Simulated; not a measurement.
**Simulated STM of Fe monolayer on Ru(0001), started antiferromagnetic**

Wanted: filled- and empty-state images of Fe monolayer on Ru(0001), started antiferromagnetic.

Method: plane-wave DFT, PBE, built-in PAW, in the first sound run; inputs show where later runs differ.

### 1. The structure

The cell holds 10 atoms: 8 Ru and 2 Fe. Its edges and angles: a = 5.400 Å, b = 2.700 Å, c = 25.431 Å, α = 90.0°, β = 90.0°, γ = 60.0°. Vacuum lies along c.

### 2. Relaxing the slab

The structure is relaxed first, because levels and dipoles at a surface follow the positions of the outer atoms.

input.yaml

```yaml
crystal:
  lattice:
    - [5.4, 0.0, 0.0]
    - [1.35, 2.3382685902, 0.0]
    - [0.0, 0.0, 25.4305687671]
  atoms:
    - { symbol: Ru, position: [0.0, 0.0, 0.3342434091] }
    - { symbol: Ru, position: [0.5, 0.0, 0.3342434091] }
    - { symbol: Ru, position: [0.33333333, 0.66666667, 0.4183311863] }
    - { symbol: Ru, position: [0.83333333, 0.66666667, 0.4183311863] }
    - { symbol: Ru, position: [0.0, 0.0, 0.5024189635] }
    - { symbol: Ru, position: [0.5, 0.0, 0.5024189635] }
    - { symbol: Ru, position: [0.33333333, 0.66666667, 0.5865067406] }
    - { symbol: Ru, position: [0.83333333, 0.66666667, 0.5865067406] }
    - { symbol: Fe, position: [0.0, 0.0, 0.6657565909], spin: 3.0 }
    - { symbol: Fe, position: [0.5, 0.0, 0.6657565909], spin: -3.0 }
magnetization:
  spin_polarized: true
kpoints:
  mp_grid: { grid: [6, 12, 1] }
hamiltonian:
  xc: pbe
scf:
  occupations: { method: fermi_dirac, width: 0.1 }
  convergence: { dr2_threshold: 1.0e-08 }
efield:
  axis: 3
  dipole_correction: true
  ramp_position: 0.97
  ramp_width: 0.06
relax:
  f_tol: 0.015
  max_steps: 90
  constraints: [{ sites: [0, 1, 2, 3] }]
output:
  write_potential: true
  write_density: true
  volumetric_format: npy
```

Command:

```bash
dft run input.yaml --threads 4 --pin off --max-ram 12288MiB --backend cpu --events-out ev --progress --plain --runs-dir out
```

Numbers of over 12 decimals in the logs are rounded to 6 here.

The log of the run:

```text
Engine: dft, aarch64-unknown-linux-gnu
Pseudopotentials: kind: paw
Pseudopotential: Ru, paw, valence charge 16, recommended cutoff 420 eV (normal), Ru.paw
Pseudopotential: Fe, paw, valence charge 16, recommended cutoff 420 eV (normal), Fe.paw
Functional definition: PBE
  parameter kappa = 0.804
  parameter beta = 0.066725
  exchange = pbe_x(kappa = kappa, mu = beta*pi^2/3)
  correlation = pbe_c(beta = beta)
Crystal: 10 atoms, lattice volume = 321.103 Å³
Basis set: ecut = 420 eV, 6283 PW (Γ), exchange–correlation on 80×40×360 points (8 copies of the dense FFT grid, shifted against one another)
Bands: 100, of which v1, the nominal top of the filled ones, is band 80 counted from 1 (79 counted from 0)
Symmetry: 2 space group operations
k-points: 25 of 72 (time reversal used)
Non-local potential: Ru, projectors of the file, l = 0: 3, l = 1: 2, l = 2: 2, l = 3: 1
Non-local potential: Fe, projectors of the file, l = 0: 3, l = 1: 2, l = 2: 3, l = 3: 1
PAW form: soft (Blöchl's): semilocal exchange-correlation on the pseudo side does not see the compensation charge
PAW one-centre angular grid: Ru, 590 points (default); XC on 64 Gauss nodes
PAW one-centre angular grid: Fe, 590 points (default); XC on 64 Gauss nodes
Initial density: superposition of atomic densities (neutral atoms: chi_scale 0, normalization atom)
Starting moments: Σ|m| = 6 μB on 2 of 10 sites
Initial wavefunctions: pseudopotential atomic-orbital guess
Functional: x = pbe(κ = 0.804, μ = 0.219515), c = pbe(β = 0.066725)
SCF iter   1: F=—  HF=-55990.949816 eV  |F-HF|=—  |Δ(HF+E_count)|=         —  Δρ=3.81e-2 (↑3.81e-2 ↓3.81e-2)  dr2=5.24e1  dr2_m=9.68e-2  M=0.000 μB ∫|m|=6.052 μB  β_m=0.30  ethr=3.10e-3  p=0.000 e·Å  D=2.48e-7 V/Å  ΔV_dip=-0.00 eV  dr2_dipole=1.65e1  V_vac-E_F(+/−)=6.10/6.10 eV  ⟨swp⟩=7.9  Hψ=21640  notcnv=0  defer=26
Mixer restart at iter 1: flushing history
efield: sawtooth ramp at fractional position 0.9700 (set: `efield.ramp_position`, or a place that a band, a saddle search or an elastic batch's reference lends), width 0.0600; the density the first Hamiltonian is built on has a dipole p = 0.000 e·Å; the dipole correction subtracts the counter field D = 2.48e-7 V/Å, which shifts the + side's vacuum level by -0.00 eV against the − side's; the planar-averaged density in the ramp window peaks in size at 1.5e-5 e/Å³
preconditioner: auto → LDOS  [metal: Δε(μ)=0.010 eV  Ē_g=5.364 eV  σ=0.100 eV  W_gap=0.02  n_scr=62 (ndim 8)  ℏωp=18.5 eV  f_vac=0.526  D(μ)=9.90/eV (n_scr^D=54)]
spin=Collinear: LDOS preconditioning applied to the charge; magnetization (m = ρ↑ − ρ↓) channel mixes plain (no charge-response kernel on spin).
SCF iter   2: F=—  HF=-55986.457478 eV  |F-HF|=—  |Δ(HF+E_count)|=    4.49e0  Δρ=1.77e-2 (↑1.77e-2 ↓1.77e-2)  dr2=1.33e1  dr2_m=5.88e-2  M=0.000 μB ∫|m|=6.147 μB  β_m=0.40  ethr=3.10e-3  p=0.004 e·Å  D=2.46e-3 V/Å  ΔV_dip=-0.06 eV  dr2_dipole=4.44e0  V_vac-E_F(+/−)=5.71/5.77 eV  ⟨swp⟩=2.3  Hψ=9755  notcnv=0  defer=48
density mixer auto → msr1: a metal under ldos (density of states about μ 2.28 of a free-electron gas's, 62 screened modes)
SCF iter   3: F=—  HF=-55986.153911 eV  |F-HF|=—  |Δ(HF+E_count)|=   3.04e-1  Δρ=5.86e-3 (↑5.86e-3 ↓5.86e-3)  dr2=3.48e-1  dr2_m=1.25e-2  M=-0.000 μB ∫|m|=6.222 μB  β_m=0.45  ethr=3.10e-3  p=0.016 e·Å  D=8.86e-3 V/Å  ΔV_dip=-0.23 eV  dr2_dipole=9.33e-4  V_vac-E_F(+/−)=5.24/5.46 eV  ⟨swp⟩=2.4  Hψ=7960  notcnv=0  defer=48
SCF iter   4: F=—  HF=-55986.235276 eV  |F-HF|=—  |Δ(HF+E_count)|=   8.14e-2  Δρ=2.89e-3 (↑2.89e-3 ↓2.89e-3)  dr2=1.49e-1  dr2_m=5.82e-3  M=-0.000 μB ∫|m|=6.214 μB  β_m=0.65  ethr=2.17e-4  p=0.016 e·Å  D=8.88e-3 V/Å  ΔV_dip=-0.23 eV  dr2_dipole=2.47e-2  V_vac-E_F(+/−)=5.08/5.31 eV  ⟨swp⟩=2.1  Hψ=8582  notcnv=0  defer=58
SCF iter   5: F=—  HF=-55986.307014 eV  |F-HF|=—  |Δ(HF+E_count)|=         —  Δρ=4.00e-3 (↑3.99e-3 ↓4.00e-3)  dr2=3.36e-2  dr2_m=3.72e-2  M=0.000 μB ∫|m|=6.055 μB  β_m=0.65  ethr=9.28e-5  p=0.025 e·Å  D=1.40e-2 V/Å  ΔV_dip=-0.36 eV  dr2_dipole=3.51e-3  V_vac-E_F(+/−)=4.83/5.18 eV  ⟨swp⟩=2.1  Hψ=7886  notcnv=0  defer=56
SCF iter   6: F=—  HF=-55986.304528 eV  |F-HF|=—  |Δ(HF+E_count)|=   2.49e-3  Δρ=1.63e-3 (↑1.63e-3 ↓1.63e-3)  dr2=7.96e-3  dr2_m=6.23e-3  M=0.000 μB ∫|m|=6.056 μB  β_m=0.83  ethr=2.10e-5  p=0.026 e·Å  D=1.46e-2 V/Å  ΔV_dip=-0.37 eV  dr2_dipole=2.25e-6  V_vac-E_F(+/−)=4.74/5.11 eV  ⟨swp⟩=2.0  Hψ=7466  notcnv=0  defer=56
SCF iter   7: F=—  HF=-55986.304971 eV  |F-HF|=—  |Δ(HF+E_count)|=   4.43e-4  Δρ=8.06e-4 (↑8.03e-4 ↓8.06e-4)  dr2=6.14e-3  dr2_m=8.48e-4  M=-0.000 μB ∫|m|=6.046 μB  β_m=0.62  ethr=4.97e-6  p=0.026 e·Å  D=1.44e-2 V/Å  ΔV_dip=-0.37 eV  dr2_dipole=2.03e-4  V_vac-E_F(+/−)=4.69/5.06 eV  ⟨swp⟩=3.0  Hψ=9895  notcnv=0  defer=58
SCF iter   8: F=—  HF=-55986.303427 eV  |F-HF|=—  |Δ(HF+E_count)|=   1.54e-3  Δρ=1.33e-4 (↑1.33e-4 ↓1.31e-4)  dr2=1.35e-4  dr2_m=2.34e-5  M=0.000 μB ∫|m|=6.049 μB  β_m=0.61  ethr=3.84e-6  p=0.026 e·Å  D=1.47e-2 V/Å  ΔV_dip=-0.37 eV  dr2_dipole=2.10e-5  V_vac-E_F(+/−)=4.69/5.06 eV  ⟨swp⟩=2.0  Hψ=8461  notcnv=0  defer=56
SCF iter   9: F=—  HF=-55986.303438 eV  |F-HF|=—  |Δ(HF+E_count)|=   1.14e-5  Δρ=4.42e-5 (↑4.42e-5 ↓4.39e-5)  dr2=1.46e-5  dr2_m=3.48e-6  M=0.000 μB ∫|m|=6.051 μB  β_m=0.61  ethr=8.44e-8  p=0.026 e·Å  D=1.48e-2 V/Å  ΔV_dip=-0.38 eV  dr2_dipole=2.80e-7  V_vac-E_F(+/−)=4.68/5.06 eV  ⟨swp⟩=3.1  Hψ=10492  notcnv=0  defer=56
SCF iter  10: F=—  HF=-55986.303443 eV  |F-HF|=—  |Δ(HF+E_count)|=   5.09e-6  Δρ=2.86e-5 (↑2.83e-5 ↓2.86e-5)  dr2=4.69e-6  dr2_m=1.82e-6  M=0.000 μB ∫|m|=6.052 μB  β_m=0.69  ethr=9.13e-9  p=0.026 e·Å  D=1.49e-2 V/Å  ΔV_dip=-0.38 eV  dr2_dipole=1.26e-6  V_vac-E_F(+/−)=4.68/5.06 eV  ⟨swp⟩=2.6  Hψ=9169  notcnv=0  defer=56
SCF iter  11: F=—  HF=-55986.303446 eV  |F-HF|=—  |Δ(HF+E_count)|=   2.37e-6  Δρ=2.01e-5 (↑2.01e-5 ↓2.00e-5)  dr2=2.05e-6  dr2_m=8.14e-7  M=0.000 μB ∫|m|=6.054 μB  β_m=0.66  ethr=2.93e-9  p=0.026 e·Å  D=1.49e-2 V/Å  ΔV_dip=-0.38 eV  dr2_dipole=2.98e-7  V_vac-E_F(+/−)=4.68/5.06 eV  ⟨swp⟩=2.5  Hψ=9142  notcnv=0  defer=56
SCF iter  12: F=—  HF=-55986.303446 eV  |F-HF|=—  |Δ(HF+E_count)|=   3.36e-7  Δρ=1.27e-5 (↑1.26e-5 ↓1.27e-5)  dr2=5.77e-7  dr2_m=3.33e-7  M=0.000 μB ∫|m|=6.055 μB  β_m=0.69  ethr=1.28e-9  p=0.026 e·Å  D=1.49e-2 V/Å  ΔV_dip=-0.38 eV  dr2_dipole=2.06e-8  V_vac-E_F(+/−)=4.68/5.06 eV  ⟨swp⟩=2.4  Hψ=9220  notcnv=0  defer=56
[...]
SCF iter   2: F=—  HF=-55986.316441 eV  |F-HF|=—  |Δ(HF+E_count)|=   3.98e-5  Δρ=2.06e-4 (↑2.06e-4 ↓2.06e-4)  dr2=6.02e-4  dr2_m=8.28e-5  M=-0.000 μB ∫|m|=5.996 μB  β_m=0.51  ethr=9.80e-7  p=0.027 e·Å  D=1.50e-2 V/Å  ΔV_dip=-0.38 eV  dr2_dipole=6.81e-7  V_vac-E_F(+/−)=4.68/5.06 eV  ⟨swp⟩=1.8  Hψ=6125  notcnv=0  defer=52
density mixer auto → msr1: a metal under ldos (density of states about μ 2.42 of a free-electron gas's, 62 screened modes)
SCF iter   3: F=—  HF=-55986.316478 eV  |F-HF|=—  |Δ(HF+E_count)|=   3.69e-5  Δρ=1.06e-4 (↑1.06e-4 ↓1.06e-4)  dr2=1.79e-5  dr2_m=2.79e-5  M=0.000 μB ∫|m|=6.001 μB  β_m=0.58  ethr=3.76e-7  p=0.027 e·Å  D=1.50e-2 V/Å  ΔV_dip=-0.38 eV  dr2_dipole=2.03e-7  V_vac-E_F(+/−)=4.68/5.06 eV  ⟨swp⟩=2.0  Hψ=6821  notcnv=0  defer=52
SCF iter   4: F=—  HF=-55986.316478 eV  |F-HF|=—  |Δ(HF+E_count)|=   9.48e-8  Δρ=3.27e-5 (↑3.27e-5 ↓3.27e-5)  dr2=1.16e-5  dr2_m=2.32e-6  M=-0.000 μB ∫|m|=6.001 μB  β_m=0.63  ethr=1.12e-8  p=0.027 e·Å  D=1.50e-2 V/Å  ΔV_dip=-0.38 eV  dr2_dipole=4.58e-6  V_vac-E_F(+/−)=4.68/5.06 eV  ⟨swp⟩=2.7  Hψ=10340  notcnv=0  defer=52
SCF iter   5: F=—  HF=-55986.316479 eV  |F-HF|=—  |Δ(HF+E_count)|=   1.28e-6  Δρ=1.99e-5 (↑1.99e-5 ↓1.99e-5)  dr2=1.71e-6  dr2_m=1.02e-6  M=0.000 μB ∫|m|=6.002 μB  β_m=0.61  ethr=7.23e-9  p=0.027 e·Å  D=1.50e-2 V/Å  ΔV_dip=-0.38 eV  dr2_dipole=4.31e-7  V_vac-E_F(+/−)=4.68/5.06 eV  ⟨swp⟩=2.0  Hψ=8588  notcnv=0  defer=52
SCF iter   6: F=—  HF=-55986.316479 eV  |F-HF|=—  |Δ(HF+E_count)|=   1.56e-7  Δρ=4.54e-6 (↑4.54e-6 ↓4.54e-6)  dr2=1.71e-7  dr2_m=5.23e-8  M=0.000 μB ∫|m|=6.002 μB  β_m=0.68  ethr=1.07e-9  p=0.027 e·Å  D=1.50e-2 V/Å  ΔV_dip=-0.38 eV  dr2_dipole=7.08e-8  V_vac-E_F(+/−)=4.68/5.06 eV  ⟨swp⟩=2.0  Hψ=7211  notcnv=0  defer=52
SCF iter   7: F=—  HF=-55986.316479 eV  |F-HF|=—  |Δ(HF+E_count)|=   7.42e-8  Δρ=3.19e-6 (↑3.19e-6 ↓3.19e-6)  dr2=6.46e-8  dr2_m=1.52e-8  M=0.000 μB ∫|m|=6.002 μB  β_m=0.56  ethr=1.07e-10  p=0.027 e·Å  D=1.50e-2 V/Å  ΔV_dip=-0.38 eV  dr2_dipole=1.12e-9  V_vac-E_F(+/−)=4.68/5.06 eV  ⟨swp⟩=3.0  Hψ=9228  notcnv=0  defer=52
SCF iter   8: F=—  HF=-55986.316479 eV  |F-HF|=—  |Δ(HF+E_count)|=   8.65e-9  Δρ=9.10e-7 (↑9.10e-7 ↓9.06e-7)  dr2=6.40e-9  dr2_m=1.39e-9  M=0.000 μB ∫|m|=6.002 μB  β_m=0.62  ethr=4.04e-11  p=0.027 e·Å  D=1.50e-2 V/Å  ΔV_dip=-0.38 eV  dr2_dipole=1.52e-9  V_vac-E_F(+/−)=4.68/5.06 eV  ⟨swp⟩=2.2  Hψ=8173  notcnv=0  defer=52
SCF iter   9: F=—  HF=-55986.316479 eV  |F-HF|=—  |Δ(HF+E_count)|=   6.90e-9  Δρ=4.35e-7 (↑4.35e-7 ↓4.35e-7)  dr2=3.52e-9  dr2_m=3.87e-10  M=0.000 μB ∫|m|=6.002 μB  β_m=0.70  ethr=4.00e-12  p=0.027 e·Å  D=1.50e-2 V/Å  ΔV_dip=-0.38 eV  dr2_dipole=1.85e-9  V_vac-E_F(+/−)=4.68/5.06 eV  ⟨swp⟩=2.2  Hψ=8761  notcnv=0  defer=52
SCF iter  10: F=-55986.316479 eV  HF=-55986.316479 eV  |F-HF|=4.51e-10  |Δ(HF+E_count)|=   4.11e-9  Δρ=1.68e-7 (↑1.68e-7 ↓1.66e-7)  dr2=4.58e-10  dr2_m=3.39e-11  M=-0.000 μB ∫|m|=6.002 μB  ethr=2.20e-12  p=0.027 e·Å  D=1.50e-2 V/Å  ΔV_dip=-0.38 eV  dr2_dipole=9.73e-13  V_vac-E_F(+/−)=4.68/5.06 eV  ⟨swp⟩=6.7  Hψ=31114  notcnv=0
SCF 4 converged in 10 iterations: F = -55986.316479 eV  dr2 = 4.58e-10
relax step   4: F+E_penalty+E_count = -55986.31647872 eV  Δ(F+E_penalty+E_count) = -2.692e-4 eV  max|allowed force component| = 8.343e-3 eV/Å  Δτ_max = 0.0056 Å  (10 SCF iters, accepted)
NSCF: frozen V_eff on 25 k-points
the band table was solved once a step of the walk had ended and its energy, with any forces and stress, was formed, with the checks that follow a solve (22417 applications of the Hamiltonian). They found nothing against the state; the energy, forces and stress were not computed again (output.eigenvalues in the input reference)
WARN: The output density's exchange-correlation potential varies sharply where the density is thin. Do not read a vacuum level from v_tot or v_xc, or from such a field of the output density. On a cell that repeats whose density bears no net charge and no dipole along the vacuum's axis use v_es (v_loc + v_h of the components); under efield.dipole_correction with no amplitude use v_es + v_field, which holds any externa [...]
SCF converged after 10 iterations
Magnetization: -0.0000 μB (80.0000 up, 80.0000 down)
Absolute magnetization: 6.0153 μB (∫|ρ↑−ρ↓|, with the PAW one-centre terms)
Spin contamination: 2.6356 ħ² per cell (⟨S²⟩ above its minimum at these occupations)
Per-site moments (μB) at R_I (Å): [(0.046445, 1.091587), (-0.046445, 1.091587), (0.042660, 1.091587), (-0.042660, 1.091587), (0.059218, 1.095582), (-0.059218, 1.095582), (0.00703007, 1.041892), (-0.00703003, 1.041892), (2.542522, 1.041892), (-2.542522, 1.041892)]
Free energy (F): -55986.316479 eV
Harris-Foulkes:  -55986.316479 eV  (|F-HF|=4.51e-10)
Internal energy: -55985.945157 eV  (E = F + TS)
E sigma→0 (E₀):  -55986.130818 eV
Entropy (-TS):   -0.371321 eV (-37.132 meV/atom)
Fermi energy:    6.510364 eV
Dipole field:    D = 0.015037 V/Å  (p = 0.026683 e·Å, saw-weighted, corrected)
Work function:   Φ+ = 4.6769 eV   Φ− = 5.0593 eV
Levels:          The Fermi level and band energies are counted from a zero that moves with the ramp; work functions are not
--- Per-component energies (eV) ---
  E_band       = -3405.930643
  E_kinetic    = 4802.603826
  E_local      = -283697.537581  (includes V_loc(G=0)·N_el)
  E_nonlocal   = 3190.392899
  E_hartree    = 138442.126923
  E_xc         = -1752.759813
  E_vxc        = -2207.210985  (∫ρ·V_xc dr)
  E_paw        = -30422.694762  (= ΣΔE_a)
  E_vpaw       = -2378.311598  (= ΣTr[D̂ρ^β])
  E_aug_tail   = 0.000218  (compensation charges beyond the density's cutoff)
  E_efield     = 0.000201  (sawtooth field / dipole correction)
  E_vefield    = -0.124120  (∫n·V_field dr)
  E_ewald      = 113451.922931
  E_smearing   = -0.371321  (= −TS)
  E_closure    = 0.000000  (closes the sum)
  Σ components = -55986.316479   (vs F -55986.316479, Δ=0.00e0)
--- Forces (eV/Å), atoms counted from 1 ---
  atom   1  Ru     0.00450465    -0.00260076     0.55408969
  atom   2  Ru     0.00450465    -0.00260076     0.55408963
  atom   3  Ru    -0.00435355     0.00251353    -0.54956312
  atom   4  Ru    -0.00435353     0.00251351    -0.54956299
  atom   5  Ru    -0.00016159     0.00009329    -0.00834281
  atom   6  Ru    -0.00016145     0.00009321    -0.00834270
  atom   7  Ru     0.00028920    -0.00016697     0.00313661
  atom   8  Ru     0.00029031    -0.00016761     0.00313719
  atom   9  Fe    -0.00027918     0.00016119     0.00068206
  atom  10  Fe    -0.00027922     0.00016121     0.00068168
  max |Σ_I F_I| component: 5.24e-6 eV/Å
--- Band table (eV; the first three rows and the last of 50) ---
  k-point 0 ↑: bands = [... 76 lower, 6.2080, 6.2410, 6.4393, 6.7127, 6.7288, 6.8409, 7.0924, 7.1852, ... 16 higher]
  k-point 1 ↑: bands = [... 76 lower, 5.9582, 6.1160, 6.2774, 6.3280, 6.4801, 6.5483, 6.7864, 6.9078, ... 16 higher]
  k-point 2 ↑: bands = [... 76 lower, 5.4628, 5.6645, 5.7623, 5.9619, 6.0532, 6.3200, 6.5862, 6.8030, ... 16 higher]
  k-point 24 ↓: bands = [... 76 lower, 5.7470, 6.4238, 6.5517, 6.5908, 6.6468, 6.9711, 7.2525, 7.5195, ... 16 higher]
--- Relaxed structure (4 steps of the walk, 4 accepted, 0 SCFs on fresh bases) ---
  F+E_penalty+E_count = -55986.31647872 eV   max|allowed force component| = 8.343e-3 eV/Å
  atoms:
    - { symbol: Ru, position: [0.0, 0.0, 0.334243] }
    - { symbol: Ru, position: [0.5, 0, 0.334243] }
    - { symbol: Ru, position: [0.333333, 0.66666667, 0.418331] }
    - { symbol: Ru, position: [0.83333333, 0.666667, 0.418331] }
    - { symbol: Ru, position: [1.1655896490013895e-5, -1.1655896490013651e-5, 0.502891] }
    - { symbol: Ru, position: [0.500012, -1.1650477534724312e-5, 0.502891] }
    - { symbol: Ru, position: [0.332417, 0.667583, 0.588236] }
    - { symbol: Ru, position: [0.832417, 0.667583, 0.588236] }
    - { symbol: Fe, position: [-0.000290316, 0.000290316, 0.666475] }
    - { symbol: Fe, position: [0.499710, 0.000290312, 0.666475] }
```

Wall time 3.5 min (4 threads of Arm Neoverse V2, shared host); peak memory 1.7 GiB.

Step by step:

| step | energy less that of the first step (eV) | largest force component (eV/Å) |
| --- | --- | --- |
| 1 | 0.0000 | 0.3741 |
| 2 | -0.0097 | 0.0970 |
| 3 | -0.0128 | 0.0399 |
| 4 | -0.0130 | 0.0083 |

The run keeps the 2 symmetry operations that it works with, so distortions that break them were not tested.

The atoms that moved most (Å):

| atom | dx | dy | dz | length |
| --- | --- | --- | --- | --- |
| Ru7 | -0.004 | 0.002 | 0.044 | 0.044 |
| Ru8 | -0.004 | 0.002 | 0.044 | 0.044 |
| Fe10 | -0.001 | 0.001 | 0.018 | 0.018 |
| Fe9 | -0.001 | 0.001 | 0.018 | 0.018 |
| Ru5 | 0.000 | 0.000 | 0.012 | 0.012 |
| Ru6 | 0.000 | 0.000 | 0.012 | 0.012 |

Final coordinates:

```cif
data_structure
_symmetry_space_group_name_H-M 'P 1'
_symmetry_Int_Tables_number 1
_cell_length_a 5.4000
_cell_length_b 2.7000
_cell_length_c 25.4306
_cell_angle_alpha 90.000
_cell_angle_beta 90.000
_cell_angle_gamma 60.000
_cell_volume 321.10
loop_
_atom_site_label
_atom_site_type_symbol
_atom_site_fract_x
_atom_site_fract_y
_atom_site_fract_z
_atom_site_occupancy
Ru1 Ru 0.00000 0.00000 0.33424 1
Ru2 Ru 0.50000 0.00000 0.33424 1
Ru3 Ru 0.33333 0.66667 0.41833 1
Ru4 Ru 0.83333 0.66667 0.41833 1
Ru5 Ru 0.00001 0.99999 0.50289 1
Ru6 Ru 0.50001 0.99999 0.50289 1
Ru7 Ru 0.33242 0.66758 0.58824 1
Ru8 Ru 0.83242 0.66758 0.58824 1
Fe9 Fe 0.99971 0.00029 0.66647 1
Fe10 Fe 0.49971 0.00029 0.66647 1
```

Numbers from this step:

* energy at zero smearing: -55986.1308 eV
* work function, upper face: 4.677 eV
* work function, lower face: 5.059 eV
* dipole along the normal: 0.02668 e·Å
* step between the vacuum levels: -0.3824 eV

Site moment by atom:

| atom | site moment (μB) |
| --- | --- |
| Ru1 | 0.05 |
| Ru2 | -0.05 |
| Ru3 | 0.04 |
| Ru4 | -0.04 |
| Ru5 | 0.06 |
| Ru6 | -0.06 |
| Ru7 | 0.01 |
| Ru8 | -0.01 |
| Fe9 | 2.54 |
| Fe10 | -2.54 |

The relaxation took 4 steps and lowered the energy by 0.013 eV; the largest force on the free atoms ends at 0.0083 eV/Å.

The work function of the upper face is 4.68 eV.

(Part 1 of 5 ends here.)

[Logs are printed without paths, hosts, clocks, repeated set-up lines and the standing remarks that a program may print on its own settings, such as how far it seeks lower states.]

[Hosts, paths, dates, database ids (printed as entryN), source tags and the programs' standing remarks are cut or masked in the printed files.]
